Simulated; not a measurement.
# Band gap of TeWO (2H monolayer (Janus)) from density functionals to GW, part 2 of 2

Aim: the gap of TeWO (2H monolayer (Janus)) at several levels of theory on one structure, with the time that each takes.

Density functionals, hybrids and G0W0, plane waves, PAW. Known limits of the many-body steps: finite bands, screening cutoff and k mesh; no spin-orbit coupling in G0W0; screening cutoff under 40 eV in some runs; crude mesh.

So far. Step 5 (HSE06 on the 6×6×1 mesh): Over mesh and listed points the gap is 1.239 eV, from k = Γ to k = (0.400, 0.000, 0.000). The least direct gap found is 2.265 eV, at k = (0.111, 0.444, 0.000). On the 6×6×1 mesh alone the same run gives 1.263 eV, so that mesh misses an edge of HSE06: 1.263 − 1.239 = +0.024 eV. HSE06 against PBE: 1.239 − 0.701 = +0.538 eV. The runs also differ in mesh (9×9×1 and 6×6×1), so how much of this comes from the functional alone is not known.

In doubt: masses and optical values from hybrid runs of this build are listed as unsure, which bears on the screening that GW takes from such a start.

## Step 7: G0W0@PBE, 6×6×1 mesh, 499 empty bands, screening to 90 eV, PAW set soft_1 files

G0W0 replaces the xc potential by a self-energy built once from the orbitals of the start. Levels are corrected in the window of bands that the input names, at points of the mesh.

This step: G0W0 on PBE, plane waves, PAW; PAW set soft_1.

input.yaml reads:

```yaml
crystal:
  lattice:
    - [3.1874273731, 0.0, 0.0]
    - [-1.5937136866, 2.7603930778, 0.0]
    - [0.0, 0.0, 29.3]
  atoms:
    - { symbol: W, position: [0.3333333333, 0.6666666667, 0.5153992336] }
    - { symbol: O, position: [0.6666666667, 0.3333333333, 0.5520064464] }
    - { symbol: Te, position: [0.6666666667, 0.3333333333, 0.4479935536] }
  periodic: [true, true, false]
kpoints:
  mp_grid: { grid: [6, 6, 1] }
hamiltonian:
  xc: pbe
  pseudopotentials: { kind: paw, paw: { folder: soft_1 } }
scf:
  occupations: { method: fixed }
  convergence: { dr2_threshold: 1.0e-10 }
gw:
  n_empty_bands: 499
  ecut_chi: 90.0
  qp_bands: [v2, c2]
  qp_kpoints: band_edges
  screening: { model: contour_deformation }
```

The run is started by

```sh
$ dft run input.yaml --threads 8 --pin off --max-ram 17510MiB --backend cpu --events-out ev --progress --plain --runs-dir out
```

Numbers of over 12 decimals in the logs are rounded to 6 here.

The log of the run:

```text
[...]
Crystal: 3 atoms, lattice volume = 257.798 Å³
Basis set: ecut = 420 eV, 5113 PW (Γ)
Bands: 22, of which v1, the nominal top of the filled ones, is band 18 counted from 1 (17 counted from 0)
Symmetry: 6 space group operations
[...]
k-points: 7 of 36 (time reversal used)
[...]
1    20     -2.3194   -16.2613    -3.9298   -20.7611  0.7027    -1.7342    -1.7494  root
[...]
6    17     -7.4666   -20.9071     2.7851   -17.7933  0.7019    -7.7991    -7.7953  root
     6    18     -5.8638   -18.4172     0.8064   -17.3658  0.7130    -6.1108    -6.1088  root
     6    19     -3.8339   -15.1495    -3.9502   -19.5400  0.7012    -3.3851    -3.3935  root
     6    20     -3.0140   -14.7984    -3.7139   -19.0252  0.7096    -2.4914    -2.5012  root
[key lines of the parts left out:]
SCF converged after 15 iterations
Free energy (F): -17932.751478 eV
Fermi energy:    -4.596438 eV
```

Wall time 3.5 min (8 threads of Arm Neoverse V1, shared host); peak memory 7.1 GiB; 26 min of CPU time.

This step gave:

```
bands summed                                    : 517
plane waves in the screening matrix             : 543
G0W0 gap over the corrected points              : 1.240 eV
k of the valence top                            : 0, 0, 0
k of the conduction bottom                      : 0, -0.5, 0
starting gap on the mesh                        : 0.7164 eV
Z at the valence top                            : 0.7069
Z at the conduction bottom                      : 0.7211
least direct G0W0 gap over the corrected points : 2.435 eV
```

Over all 7 irreducible mesh points the G0W0 gap is 1.240 eV, from k = Γ to k = (0.000, -0.500, 0.000). The PBE gap of this run on the mesh is 0.716 eV. The two states that bound the G0W0 gap lie that far apart at the start, so the correction of the gap is 1.240 − 0.716 = +0.524 eV. The program's warnings for this run: metallic iterate.

## Step 8: G0W0@HSE06, 6×6×1 mesh, 232 empty bands, screening to 54 eV, PAW set soft_1 files

This step: G0W0 on HSE06, plane waves, PAW; PAW set soft_1.

input.yaml: that of step 7 with these lines changed.

```diff
@@ -13,3 +13,3 @@
 hamiltonian:
-  xc: pbe
+  xc: hse06
   pseudopotentials: { kind: paw, paw: { folder: soft_1 } }
@@ -17,6 +17,5 @@
   occupations: { method: fixed }
-  convergence: { dr2_threshold: 1.0e-10 }
 gw:
-  n_empty_bands: 499
-  ecut_chi: 90.0
+  n_empty_bands: 232
+  ecut_chi: 54.0
   qp_bands: [v2, c2]
```

The log of the run:

```text
[...]
Crystal: 3 atoms, lattice volume = 257.798 Å³
Basis set: ecut = 420 eV, 5113 PW (Γ)
Bands: 22, of which v1, the nominal top of the filled ones, is band 18 counted from 1 (17 counted from 0)
Symmetry: 6 space group operations
[...]
k-points: 7 of 36 (time reversal used)
[...]
1    19     -2.7496   -13.2624    -3.2975   -17.1340  0.7602    -2.1668    -2.1756  root
     1    20     -2.0946   -15.7829    -3.5200   -19.9553  0.7400    -1.4332    -1.4423  root
[...]
6    17     -8.3086   -20.4108     2.5940   -18.1249  0.7416    -8.0023    -8.0005  root
     6    18     -6.3894   -18.3865     0.9435   -17.6485  0.7502    -6.1848    -6.1840  root
     6    19     -3.7237   -14.9427    -3.5927   -19.0845  0.7425    -3.1667    -3.1746  root
     6    20     -2.8925   -14.2810    -3.3565   -18.2466  0.7512    -2.2724    -2.2834  root
[key lines of the parts left out:]
Free energy (F): -17937.559678 eV
Fermi energy:    -5.026565 eV
```

The job ended after 2.3 min (8 threads; peak memory 3.4 GiB; 17 min of CPU time).

Numbers from this step:

* bands summed: 250
* plane waves in the screening matrix: 197
* G0W0 gap over the corrected points: 1.456 eV
* k of the valence top: 0, 0, 0
* k of the conduction bottom: 0, -0.5, 0
* starting gap on the mesh: 1.263 eV
* Z at the valence top: 0.7483
* Z at the conduction bottom: 0.7588
* least direct G0W0 gap over the corrected points: 2.701 eV

Over all 7 irreducible mesh points the G0W0 gap is 1.456 eV, from k = Γ to k = (0.000, -0.500, 0.000). The HSE06 gap of this run on the mesh is 1.263 eV. The two states that bound the G0W0 gap lie that far apart at the start, so the correction of the gap is 1.456 − 1.263 = +0.193 eV. G0W0@HSE06 against G0W0@PBE with 250 bands (a further run, in the table below): 1.456 − 1.243 = +0.213 eV, with the same mesh, files and cutoffs, and both edges at the same k points. The program's warnings for this run: metallic iterate.

## Step 9: Gap and time by level

Each gap is the least one over the points named; times are wall times on shared hosts, not benchmarks. A G0W0 time includes the run's own self-consistent start. Runs with listed points see these and the mesh alone, so an edge that moves elsewhere is missed. Rows marked * are further runs, not shown as steps, whose inputs differ from the G0W0 step on the same start in the columns given; solver thresholds can differ too.

```
     level   mesh       files, cutoff  bands summed, screening                          points  gap (eV)  valence top       conduction bottom  least direct gap (eV)     time
       PBE  9×9×1  soft_1 PAW, 420 eV                        -                   mesh and path     0.701            Γ   (0.400, 0.000, 0.000)                  1.598    3.3 s
   PBE+SOC  9×9×1  soft_1 PAW, 420 eV                        -                   mesh and path     0.543            Γ   (0.400, 0.000, 0.000)                  1.378     19 s
    r2SCAN  9×9×1  soft_1 PAW, 500 eV                        -          mesh and listed points     0.829            Γ   (0.400, 0.000, 0.000)                  1.757    5.1 s
     HSE06  6×6×1  soft_1 PAW, 420 eV                        -          mesh and listed points     1.239            Γ   (0.400, 0.000, 0.000)                  2.265     41 s
      PBE0  6×6×1  soft_1 PAW, 420 eV                        -          mesh and listed points     1.934            Γ   (0.400, 0.000, 0.000)                  2.950     39 s
 G0W0@PBE*  6×6×1  soft_1 PAW, 420 eV               100, 27 eV   all 7 irreducible mesh points     1.401            Γ  (0.000, -0.500, 0.000)                  2.422     11 s
 G0W0@PBE*  6×6×1  soft_1 PAW, 420 eV               250, 54 eV   all 7 irreducible mesh points     1.243            Γ  (0.000, -0.500, 0.000)                  2.410     42 s
  G0W0@PBE  6×6×1  soft_1 PAW, 420 eV               517, 90 eV   all 7 irreducible mesh points     1.240            Γ  (0.000, -0.500, 0.000)                  2.435  3.5 min
 G0W0@PBE*  6×6×1  soft_1 PAW, 420 eV              936, 135 eV   all 7 irreducible mesh points     1.275            Γ  (0.000, -0.500, 0.000)                  2.451   16 min
 G0W0@PBE*  9×9×1  soft_1 PAW, 420 eV               250, 54 eV  all 12 irreducible mesh points     1.248            Γ   (0.000, 0.444, 0.000)                  2.202  2.2 min
 G0W0@PBE*  3×3×1  soft_1 PAW, 420 eV               250, 54 eV   all 3 irreducible mesh points     1.202            Γ   (0.000, 0.333, 0.000)                  2.548     13 s
G0W0@HSE06  6×6×1  soft_1 PAW, 420 eV               250, 54 eV   all 7 irreducible mesh points     1.456            Γ  (0.000, -0.500, 0.000)                  2.701  2.3 min
```

## Step 10: Outcome

```json
{
 "PBE, over mesh and path": "0.701 eV",
 "PBE+SOC, over mesh and path": "0.543 eV",
 "r2SCAN, over mesh and listed points": "0.829 eV",
 "HSE06, over mesh and listed points": "1.239 eV",
 "PBE0, over mesh and listed points": "1.934 eV",
 "G0W0@PBE (517 bands, 6×6×1), over all 7 irreducible mesh points": "1.240 eV",
 "G0W0@HSE06, over all 7 irreducible mesh points": "1.456 eV",
 "known limits": "finite bands, screening cutoff and k mesh; no spin-orbit coupling in G0W0; screening cutoff under 40 eV in some runs; crude mesh"
}
```

**Reading.** The rows run from 0.543 eV (PBE+SOC) to 1.934 eV (PBE0). They differ in mesh, plane-wave cutoff, bands and screening cutoff of G0W0 and the points over which the gap was sought as well as in level, so only pairs that share these are like for like. PBE+SOC against PBE: 0.543 − 0.701 = −0.158 eV, with the same mesh, set of files (read in its fully relativistic form for the spin-orbit run) and cutoff, and both edges at the same k points. PBE0 against HSE06: 1.934 − 1.239 = +0.695 eV, with the same mesh, files and cutoff, and both edges at the same k points. G0W0@HSE06 against G0W0@PBE with 250 bands: 1.456 − 1.243 = +0.213 eV, with the same mesh, files and cutoffs, and both edges at the same k points. G0W0@PBE (517 bands, 6×6×1) moves the gap of its own start on the mesh by 1.240 − 0.716 = +0.524 eV, between the same two levels. Over mesh and path, PBE puts the conduction bottom at k = (0.400, 0.000, 0.000), where no G0W0 correction was computed. The G0W0 gap over the whole zone is therefore not known from this run; at its settings it can only be equal to or under the 1.240 eV found, and no correction is carried over from another point. For the start itself the gap is 0.701 eV over mesh and path and 0.716 eV on the mesh of the G0W0 run, in runs that differ in mesh (9×9×1 and 6×6×1). G0W0@HSE06 moves the gap of its own start on the mesh by 1.456 − 1.263 = +0.193 eV, between the same two levels. Over mesh and listed points, HSE06 puts the conduction bottom at k = (0.400, 0.000, 0.000), where no G0W0 correction was computed. The G0W0 gap over the whole zone is therefore not known from this run; at its settings it can only be equal to or under the 1.456 eV found, and no correction is carried over from another point. For the start itself the gap is 1.239 eV over mesh and listed points and 1.263 eV on the mesh of the G0W0 run. What spin-orbit coupling does to the G0W0 levels was not computed, so no sum with the G0W0 gap is formed. For G0W0@PBE: from 100 bands and 27 eV to 936 bands and 135 eV the gap moves by 1.275 − 1.401 = −0.126 eV (rung by rung 1.401, 1.243, 1.240, 1.275 eV); bands and screening cutoff rise together, so their parts are not told apart. The gap turns back along the series (1.401, 1.243, 1.240, 1.275 eV), so no line is drawn and the limit is not known. The other G0W0 rows are shown at one basis each (250 bands), so their distance from the limit is not known here. With the 9×9×1 mesh in place of the 6×6×1 mesh and all else as in the G0W0@PBE row with 250 bands, the gap differs by 1.248 − 1.243 = +0.005 eV, and that of the start by 0.705 − 0.716 = −0.011 eV; an edge lies at another k point, so this need not be the shift of one pair of states. With the 3×3×1 mesh in place of the 6×6×1 mesh and all else as in the G0W0@PBE row with 250 bands, the gap differs by 1.202 − 1.243 = −0.041 eV, and that of the start by 0.732 − 0.716 = +0.016 eV; an edge lies at another k point, so this need not be the shift of one pair of states. For G0W0@PBE (517 bands, 6×6×1): the program's warnings for this run: metallic iterate. For G0W0@HSE06: the program's warnings for this run: metallic iterate. For the further run with 100 bands on the 6×6×1 mesh, the program warns: metallic iterate. For the further run with 250 bands on the 6×6×1 mesh, the program warns: metallic iterate. For the further run with 936 bands on the 6×6×1 mesh, the program warns: metallic iterate. For the further run with 250 bands on the 9×9×1 mesh, the program warns: metallic iterate. The G0W0 runs are scalar-relativistic. G0W0 is shown with one set of atomic data (soft_1 PAW), so the error from the files is not known here. A screening cutoff under 40 eV is crude: G0W0@PBE with 100 bands at 27 eV. The 3×3×1 mesh is crude for this cell: the images of its supercell lie only 10 Å apart.

[Paths, hosts, dates, memory and timing lines, banners, echoed tables and standing remarks are left out of the program output.]

[Logs are printed without paths, hosts, clocks, repeated set-up lines and the standing remarks that a program may print on its own settings, such as how far it seeks lower states.]

[Runs of the session that timed out or met a known fault of the program may be left out.]

[Cells called generated may have been cut or substituted from an entry of the Crystallography Open Database or the Materials Project.]

[Hosts, paths, dates, database ids (printed as entryN), source tags and the programs' standing remarks are cut or masked in the printed files.]
